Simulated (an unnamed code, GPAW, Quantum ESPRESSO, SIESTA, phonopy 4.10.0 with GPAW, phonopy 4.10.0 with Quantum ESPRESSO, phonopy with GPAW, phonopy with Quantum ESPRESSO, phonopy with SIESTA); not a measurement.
# BaPbSe3 (Pm-3m): modes at Γ in several programs

Is this structure of BaPbSe3 (Pm-3m) stable at the zone centre, and do the programs agree?

Program: Quantum ESPRESSO 7.5. Level of theory: DFT LDA, scalar-relativistic, plane waves, JTH PAW pseudopotentials (first level). Results are calculated unless marked as measured.

Most raw output is cut from this account.

The structure was built from a prototype and need not be the compound's stable phase.

## 1. The structure

The structure is cubic, space group Pm-3m (No. 221). The conventional cell has a = 5.400 Å, b = 5.400 Å, c = 5.400 Å, α = 90.00°, β = 90.00°, γ = 90.00°. Nearest to Ba lie 12 Se at 3.82 Å. Pb has 6 Se at 2.70 Å nearest. Nearest to Se lie 2 Pb at 2.70 Å and 4 Ba at 3.82 Å. Farther neighbours and most contacts between anions are not listed.

## 2. A first look

A cheap run with smearing and empty bands tells whether the crystal has a gap, which sets the smearing width and the k meshes later on.

This step: DFT LDA, scalar-relativistic, plane waves, PAW; PAW set soft_1 (unnamed code).

input.yaml reads:

```yaml
crystal:
  lattice:
    - [5.3998, 0.0, 0.0]
    - [0.0, 5.3998, 0.0]
    - [0.0, 0.0, 5.3998]
  atoms:
    - { symbol: Ba, position: [0.0, 0.0, 0.0] }
    - { symbol: Pb, position: [0.5, 0.5, 0.5] }
    - { symbol: Se, position: [0.5, 0.5, 0.0] }
    - { symbol: Se, position: [0.5, 0.0, 0.5] }
    - { symbol: Se, position: [0.0, 0.5, 0.5] }
kpoints:
  mp_grid: { grid: [4, 4, 4] }
hamiltonian:
  xc: lda
  pseudopotentials: { kind: paw, paw: { folder: soft_1 }, xc_functional: pbe }
scf:
  occupations: { method: gaussian, width: 0.1 }
output:
  forces: true
  stress: true
  eigenvalues: true
```

Launch:

```
$ dft run input.yaml --threads 4 --pin off --max-ram 9216MiB --backend cpu --events-out ev --progress --plain --runs-dir out
```

Run time: 1.8 s. Hardware: 4 threads of Arm Neoverse V1, shared host; peak memory 0.49 GiB; 6.5 s of CPU time.

Numbers from this step:

- pressure: -1.048 GPa
- volume per atom: 31.49 Å³
- gap on the k-mesh: 0 eV

No gap opens on this mesh, so smearing is kept; the start stands at -1.0 GPa.

## 3. Relaxing the cell, Quantum ESPRESSO LDA

A level has its own equilibrium cell, which is sought here; levels that aren't relaxed below take the first one's cell. Plane waves with JTH PAW potentials: the basis doesn't move with the atoms and converges with the cutoff.

This step: DFT LDA, scalar-relativistic, plane waves, JTH PAW pseudopotentials (Quantum ESPRESSO 7.5).

relax.py reads:

```python
import os
import numpy as np
from ase.io import read, write
from ase.calculators.espresso import Espresso, EspressoProfile
from ase.constraints import FixSymmetry
from ase.optimize import BFGS
from ase.filters import FrechetCellFilter

def calculator(label):
    return Espresso(profile=EspressoProfile(command='mpirun -n 4 pw.x -nk 4', pseudo_dir=os.path.abspath('pseudo')), directory=label,
                    pseudopotentials={'Ba': 'Ba.upf', 'Pb': 'Pb.upf', 'Se': 'Se.upf'}, kpts=(8, 8, 8),
                    input_data=dict(ecutwfc=54.0, ecutrho=270.0, occupations='smearing', smearing='fd', degauss=0.00735, conv_thr=1e-10,
                                    mixing_beta=0.7, electron_maxstep=200, tprnfor=True, tstress=True, disk_io='none'))

atoms = read('POSCAR')
atoms.set_constraint(FixSymmetry(atoms, symprec=1e-3))
atoms.calc = calculator('relax')
opt = BFGS(FrechetCellFilter(atoms), trajectory='relax.traj')
if not opt.run(fmax=0.002, steps=80):
    raise RuntimeError('relaxation not converged')
print('cell', atoms.cell.cellpar().round(4), 'volume per atom', round(atoms.get_volume() / len(atoms), 4))
```

POSCAR reads:

```
Ba Pb Se
 1.0000000000000000
     5.3997999999999999    0.0000000000000000    0.0000000000000000
     0.0000000000000000    5.3997999999999999    0.0000000000000000
     0.0000000000000000    0.0000000000000000    5.3997999999999999
 Ba  Pb  Se 
   1   1   3
Direct
  0.0000000000000000  0.0000000000000000  0.0000000000000000
  0.5000000000000000  0.5000000000000000  0.5000000000000000
  0.5000000000000000  0.5000000000000000  0.0000000000000000
  0.5000000000000000  0.0000000000000000  0.5000000000000000
  0.0000000000000000  0.5000000000000000  0.5000000000000000
```

Launch:

```
$ python relax.py
```

The steps of the relaxation:

```tsv
step	energy less that of the first step (eV)	volume (Å³)
1	0.0000	157.45
2	-0.0025	157.10
3	-0.0160	152.74
4	-0.0161	152.95
```

```tsv
conventional cell, symmetrised	before	after	change
a (Å)	5.400	5.348	-1.0 %
b (Å)	5.400	5.348	-1.0 %
c (Å)	5.400	5.348	-1.0 %
volume (Å³/atom)	31.49	30.59	-2.9 %
```

Final coordinates:

```cif
data_structure
_symmetry_space_group_name_H-M 'P 1'
_symmetry_Int_Tables_number 1
_cell_length_a 5.3479
_cell_length_b 5.3479
_cell_length_c 5.3479
_cell_angle_alpha 90.000
_cell_angle_beta 90.000
_cell_angle_gamma 90.000
_cell_volume 152.95
loop_
_atom_site_label
_atom_site_type_symbol
_atom_site_fract_x
_atom_site_fract_y
_atom_site_fract_z
_atom_site_occupancy
Ba1 Ba 0.00000 0.00000 0.00000 1
Pb2 Pb 0.50000 0.50000 0.50000 1
Se3 Se 0.50000 0.50000 0.00000 1
Se4 Se 0.50000 0.00000 0.50000 1
Se5 Se 0.00000 0.50000 0.50000 1
```

Worked out from the results:

- volume per atom: 30.59 Å³

The cutoff is raised for this step, since the stress converges more slowly than the forces and a low one would shrink the cell.

## 4. Displaced cells, Quantum ESPRESSO LDA (own cell)

At the zone centre all cells move alike, so single atoms of the unit cell are moved, by 0.02 Å along the few directions that symmetry leaves unlike.

forces.py reads:

```python
import os
import numpy as np
from ase.io import read, write
from ase.calculators.espresso import Espresso, EspressoProfile
from glob import glob

def calculator(label):
    return Espresso(profile=EspressoProfile(command='mpirun -n 4 pw.x -nk 4', pseudo_dir=os.path.abspath('pseudo')), directory=label,
                    pseudopotentials={'Ba': 'Ba.upf', 'Pb': 'Pb.upf', 'Se': 'Se.upf'}, kpts=(8, 8, 8),
                    input_data=dict(ecutwfc=40.0, ecutrho=200.0, occupations='smearing', smearing='fd', degauss=0.00735, conv_thr=1e-10,
                                    mixing_beta=0.7, electron_maxstep=200, tprnfor=True, tstress=False, disk_io='none'))

forces = []
for name in sorted(glob('POSCAR-*')):
    atoms = read(name, format='vasp')
    atoms.calc = calculator(name.replace('POSCAR', 'disp'))
    forces.append(atoms.get_forces())
    print(name, 'energy', round(atoms.get_potential_energy(), 6), 'eV  largest force', round(float(abs(forces[-1]).max()), 5), 'eV/A', flush=True)
np.save('forces.npy', np.array(forces))
```

POSCAR reads:

```
Ba Pb Se
 1.0000000000000000
     5.3479264999999998    0.0000000000000000    0.0000000000000000
     0.0000000000000000    5.3479264999999998    0.0000000000000000
     0.0000000000000000    0.0000000000000000    5.3479264999999998
 Ba  Pb  Se 
   1   1   3
Direct
  0.0000000000000000  0.0000000000000000  0.0000000000000000
  0.5000000000000000  0.5000000000000000  0.5000000000000000
  0.5000000000000000  0.5000000000000000  0.0000000000000000
  0.5000000000000000  0.0000000000000000  0.5000000000000000
  0.0000000000000000  0.5000000000000000  0.5000000000000000
```

displace.py reads:

```python
import phonopy
from phonopy.interface.calculator import read_crystal_structure, write_supercells_with_displacements

cell, info = read_crystal_structure('POSCAR', interface_mode='vasp')
ph = phonopy.Phonopy(cell, supercell_matrix=[1, 1, 1], primitive_matrix='P')
ph.generate_displacements(distance=0.02)
write_supercells_with_displacements('vasp', ph.supercell, ph.supercells_with_displacements)
ph.save('phonopy_disp.yaml')
print(len(ph.supercells_with_displacements), 'displaced supercells of', len(ph.supercell), 'atoms')
```

Launch:

```
$ python displace.py
$ python forces.py
```

The largest force components lie between 0.0062 and 0.16 eV/Å. The forces are taken at 40 Ry, well under the cutoff of the relaxation, so they carry a larger basis error.

## 5. Force constants by phonopy, Quantum ESPRESSO LDA (own cell)

Forces over shifts give the constants, symmetry fills in the rest, and the drift of the forces is removed so that the acoustic modes vanish at Γ.

phonons.py reads:

```python
import numpy as np
import phonopy

ph = phonopy.load('phonopy_disp.yaml', produce_fc=False, is_nac=False)
f = np.load('forces.npy')
ph.forces = f - f.mean(axis=1, keepdims=True)
ph.produce_force_constants()
ph.symmetrize_force_constants()
ph.run_qpoints([[0, 0, 0]])
print('THz', np.round(ph.qpoints.frequencies[0], 3))
ph.set_irreps([0, 0, 0], degeneracy_tolerance=0.05)
ph.show_irreps()
```

Launch:

```
$ python phonons.py
```

Numbers from this step:

```
highest optical zone-centre mode (no LO-TO term) : 210.9 cm⁻¹
lowest optical zone-centre mode                  : -59.55 cm⁻¹
```

No LO-TO term; unit eigenvectors of the mass-weighted matrix. Modes at Γ, with each element's share of the kinetic energy (negative means imaginary):

```tsv
mode	frequency (cm⁻¹)	symmetry	Ba %	Pb %	Se %
1	-59.5	T1u	13	15	71
2	-59.5	T1u	13	15	71
3	-59.5	T1u	13	15	71
4	-47.6	T2u	0	0	100
5	-47.6	T2u	0	0	100
6	-47.6	T2u	0	0	100
7	0.0	T1u	24	36	41
8	0.0	T1u	24	36	41
9	0.0	T1u	24	36	41
10	12.1	T1u	63	30	7
11	12.1	T1u	63	30	7
12	12.1	T1u	63	30	7
13	210.9	T1u	0	19	81
14	210.9	T1u	0	19	81
15	210.9	T1u	0	19	81
```

Displacements in mode 3 (-59.5 cm⁻¹), the largest set to 1:
```
Ba1  0.00 -0.46  0.10
Pb2  0.00 -0.41  0.08
Se3  0.00  1.00  0.03
Se4  0.00 -0.13 -0.21
Se5  0.00  1.00 -0.21
```

Displacements in mode 4 (-47.6 cm⁻¹), the largest set to 1:
```
Ba1  0.00  0.00  0.00
Pb2  0.00  0.00  0.00
Se3 -0.74  1.00  0.00
Se4  0.74  0.00 -0.87
Se5  0.00 -1.00  0.87
```

The lowest optical mode at Γ is imaginary, 60i cm⁻¹.

## 6. The level's own cell, GPAW LDA

A level has its own equilibrium cell, which is sought here; levels that aren't relaxed below take the first one's cell. Plane waves don't move with the atoms and converge with the cutoff; the PAW setups add fixed atomic parts.

This step: DFT LDA, scalar-relativistic, plane waves, GPAW PAW setups (GPAW 26.7.0).

relax.py reads:

```python
import os
import numpy as np
from ase.io import read, write
from gpaw import GPAW, PW, FermiDirac
from ase.constraints import FixSymmetry
from ase.optimize import BFGS
from ase.filters import FrechetCellFilter

def calculator(label):
    return GPAW(mode=PW(650), xc='LDA', kpts={'size': (8, 8, 8), 'gamma': True}, occupations=FermiDirac(0.1),
                convergence={'forces': 1e-4, 'density': 1e-7}, maxiter=200, txt=label + '.txt')

atoms = read('POSCAR')
atoms.set_constraint(FixSymmetry(atoms, symprec=1e-3))
atoms.calc = calculator('relax')
opt = BFGS(FrechetCellFilter(atoms), trajectory='relax.traj')
if not opt.run(fmax=0.002, steps=80):
    raise RuntimeError('relaxation not converged')
print('cell', atoms.cell.cellpar().round(4), 'volume per atom', round(atoms.get_volume() / len(atoms), 4))
```

POSCAR is that of step 4.

Launch:

```
$ mpirun -n 4 gpaw python relax.py
```

Relaxation path:

```tsv
step	energy less that of the first step (eV)	volume (Å³)
1	0.0000	152.95
2	0.0000	152.91
3	-0.0003	152.43
```

```tsv
conventional cell, symmetrised	before	after	change
a (Å)	5.348	5.342	-0.1 %
b (Å)	5.348	5.342	-0.1 %
c (Å)	5.348	5.342	-0.1 %
volume (Å³/atom)	30.59	30.49	-0.3 %
```

Final coordinates:

```cif
data_structure
_symmetry_space_group_name_H-M 'P 1'
_symmetry_Int_Tables_number 1
_cell_length_a 5.3418
_cell_length_b 5.3418
_cell_length_c 5.3418
_cell_angle_alpha 90.000
_cell_angle_beta 90.000
_cell_angle_gamma 90.000
_cell_volume 152.43
loop_
_atom_site_label
_atom_site_type_symbol
_atom_site_fract_x
_atom_site_fract_y
_atom_site_fract_z
_atom_site_occupancy
Ba1 Ba 0.00000 0.00000 0.00000 1
Pb2 Pb 0.50000 0.50000 0.50000 1
Se3 Se 0.50000 0.50000 0.00000 1
Se4 Se 0.50000 0.00000 0.50000 1
Se5 Se 0.00000 0.50000 0.50000 1
```

Worked out from the results:

| Quantity | Value |
| --- | --- |
| volume per atom | 30.49 Å³ |

Its volume is 0.3 % below that of the first level. The cutoff is raised for this step, since the stress converges more slowly than the forces and a low one would shrink the cell.

## 7. Forces on displaced atoms, GPAW LDA (own cell)

forces.py reads:

```python
import os
import numpy as np
from ase.io import read, write
from gpaw import GPAW, PW, FermiDirac
from glob import glob
from ase.parallel import parprint, world

def calculator(label):
    return GPAW(mode=PW(500), xc='LDA', kpts={'size': (8, 8, 8), 'gamma': True}, occupations=FermiDirac(0.1),
                convergence={'forces': 1e-4, 'density': 1e-7}, maxiter=200, txt=label + '.txt')

forces = []
for name in sorted(glob('POSCAR-*')):
    atoms = read(name, format='vasp')
    atoms.calc = calculator(name.replace('POSCAR', 'disp'))
    forces.append(atoms.get_forces())
    parprint(name, 'energy', round(atoms.get_potential_energy(), 6), 'eV  largest force', round(float(abs(forces[-1]).max()), 5), 'eV/A', flush=True)
if world.rank == 0:
    np.save('forces.npy', np.array(forces))
```

POSCAR reads:

```
Ba Pb Se
 1.0000000000000000
     5.3418161000000000    0.0000000000000000    0.0000000000000000
     0.0000000000000000    5.3418161000000000    0.0000000000000000
     0.0000000000000000    0.0000000000000000    5.3418161000000000
 Ba  Pb  Se 
   1   1   3
Direct
  0.0000000000000000  0.0000000000000000  0.0000000000000000
  0.5000000000000000  0.5000000000000000  0.5000000000000000
  0.5000000000000000  0.5000000000000000  0.0000000000000000
  0.5000000000000000  0.0000000000000000  0.5000000000000000
  0.0000000000000000  0.5000000000000000  0.5000000000000000
```

displace.py is that of step 4.

Launch:

```
$ python displace.py
$ mpirun -n 4 gpaw python forces.py
```

Hardware: 4 MPI ranks.

Numbers from this step:

```
net force left over, by displaced cell : 0, 2.00e-5, 2.00e-5 eV/Å
```

The largest force components lie between 0.0061 and 0.16 eV/Å.

## 8. Force constants by phonopy, GPAW LDA (own cell)

phonons.py is that of step 5.

Launch:

```
$ python phonons.py
```

Numbers from this step:

```yaml
highest_optical_zone_centre_mode_no_lo_to_term: 210.4 cm⁻¹
lowest_optical_zone_centre_mode: -58.84 cm⁻¹
```

No LO-TO term; unit eigenvectors of the mass-weighted matrix. Modes at Γ, with each element's share of the kinetic energy (negative means imaginary):

```tsv
mode	frequency (cm⁻¹)	symmetry	Ba %	Pb %	Se %
1	-58.8	T1u	14	15	71
2	-58.8	T1u	14	15	71
3	-58.8	T1u	14	15	71
4	-47.2	T2u	0	0	100
5	-47.2	T2u	0	0	100
6	-47.2	T2u	0	0	100
7	0.0	T1u	24	36	41
8	0.0	T1u	24	36	41
9	0.0	T1u	24	36	41
10	14.1	T1u	63	30	7
11	14.1	T1u	63	30	7
12	14.1	T1u	63	30	7
13	210.4	T1u	0	19	81
14	210.4	T1u	0	19	81
15	210.4	T1u	0	19	81
```

The highest optical mode goes from 210.9 cm⁻¹ in the first level to 210.4 cm⁻¹, in a cell 0.3 % smaller.

## 9. The two compared: Quantum ESPRESSO LDA JTH PAW 40 (own cell) and GPAW LDA 500 (own cell)

Modes are matched by rank at each shared wavevector, so modes of unlike symmetry can be paired where their order differs.

Numbers from this step:

* root-mean-square difference: 1.11 cm⁻¹
* largest difference: 2.01 cm⁻¹

Mode numbers are those of the first run; the acoustic modes at Γ are left out. Frequencies side by side, by row:

```tsv
q (reciprocal lattice)	mode	Quantum ESPRESSO LDA JTH PAW 40 (own cell) (cm⁻¹)	GPAW LDA 500 (own cell) (cm⁻¹)
0 0 0	1	-59.55	-58.84
0 0 0	2	-59.55	-58.84
0 0 0	3	-59.55	-58.84
0 0 0	4	-47.56	-47.25
0 0 0	5	-47.56	-47.25
0 0 0	6	-47.56	-47.25
0 0 0	10	12.06	14.07
0 0 0	11	12.06	14.07
0 0 0	12	12.06	14.07
0 0 0	13	210.9	210.4
0 0 0	14	210.9	210.4
0 0 0	15	210.9	210.4
```

The largest difference on the solved modes is 2.0 cm⁻¹, 0.95 % of the first level's highest frequency.

## 10. The level's own cell, SIESTA LDA DZP

A level has its own equilibrium cell, which is sought here; levels that aren't relaxed below take the first one's cell. Strictly confined atomic orbitals (DZP) keep the basis small; forces then carry an error of the basis and a ripple from the real-space grid.

This step: DFT LDA, numerical atomic orbitals (DZP), PseudoDojo norm-conserving pseudopotentials converted to PSML (SIESTA 5.4.2).

relax.py reads:

```python
import os
import numpy as np
from ase.io import read, write
from ase.units import Rydberg
from ase.calculators.siesta import Siesta
from ase.calculators.siesta.parameters import Species
from ase.constraints import FixSymmetry
from ase.optimize import BFGS
from ase.filters import FrechetCellFilter

def calculator(label):
    return Siesta(label='siesta', directory=label, command='mpirun -n 4 siesta < PREFIX.fdf > PREFIX.out', xc='PW92', basis_set='DZP',
                  energy_shift=0.01 * Rydberg, mesh_cutoff=800 * Rydberg, spin='non-polarized', pseudo_path=os.path.abspath('pseudo'), symlink_pseudos=True,
                  species=[Species(symbol=e, basis_set='DZP', pseudopotential=e + '.psml') for e in ['Ba', 'Pb', 'Se']],
                  fdf_arguments={'kgrid.MonkhorstPack': ['8 0 0 0.0', '0 8 0 0.0', '0 0 8 0.0'], 'SCF.DM.Tolerance': 1e-6, 'MaxSCFIterations': 200, 'SCF.MustConverge': True,
                                 'ElectronicTemperature': '0.1 eV', 'SCF.Mixer.Weight': 0.2, 'SCF.Mixer.History': 8, 'Diag.ParallelOverK': True,
                                 'Grid.CellSampling': ['0.5 0.5 0.0', '0.5 0.0 0.5', '0.0 0.5 0.5']})

atoms = read('POSCAR')
atoms.set_constraint(FixSymmetry(atoms, symprec=1e-3))
atoms.calc = calculator('relax')
opt = BFGS(FrechetCellFilter(atoms), trajectory='relax.traj')
if not opt.run(fmax=0.002, steps=80):
    raise RuntimeError('relaxation not converged')
print('cell', atoms.cell.cellpar().round(4), 'volume per atom', round(atoms.get_volume() / len(atoms), 4))
```

POSCAR reads:

```
Ba Pb Se
 1.0000000000000000
     5.3479264999999998    0.0000000000000000    0.0000000000000000
     0.0000000000000000    5.3479264999999998    0.0000000000000000
     0.0000000000000000    0.0000000000000000    5.3479264999999998
 Ba  Pb  Se 
   1   1   3
Direct
  0.0000000000000000  0.0000000000000000  0.0000000000000000
  0.5000000000000000  0.5000000000000000  0.5000000000000000
  0.5000000000000000  0.5000000000000000  0.0000000000000000
  0.5000000000000000  0.0000000000000000  0.5000000000000000
  0.0000000000000000  0.5000000000000000  0.5000000000000000
```

Launch:

```
$ python relax.py
```

Hardware: 4 MPI ranks.

Step by step:

```tsv
step	energy less that of the first step (eV)	volume (Å³)
1	0.0000	152.95
2	-0.0028	153.29
3	-0.0175	157.01
4	-0.0175	157.18
```

```tsv
conventional cell, symmetrised	before	after	change
a (Å)	5.348	5.397	+0.9 %
b (Å)	5.348	5.397	+0.9 %
c (Å)	5.348	5.397	+0.9 %
volume (Å³/atom)	30.59	31.44	+2.8 %
```

The relaxed structure:

```
CELL_PARAMETERS angstrom
5.39676 0.00000 0.00000
0.00000 5.39676 0.00000
0.00000 0.00000 5.39676
ATOMIC_POSITIONS crystal
Ba 0.00000 0.00000 0.00000
Pb 0.50000 0.50000 0.50000
Se 0.50000 0.50000 0.00000
Se 0.50000 0.00000 0.50000
Se 0.00000 0.50000 0.50000
```

Numbers from this step:

| Item | Value |
| --- | --- |
| volume per atom | 31.44 Å³ |

Its volume is 2.8 % above that of the first level.

[end of part 1 of 2]

[Host names and launcher messages were left out of these logs when they were recorded.]

[Logs are printed without paths, hosts, clocks, repeated set-up lines and the standing remarks that a program may print on its own settings, such as how far it seeks lower states.]

[Hosts, paths, dates, database ids (printed as entryN), source tags and the programs' standing remarks are cut or masked in the printed files.]
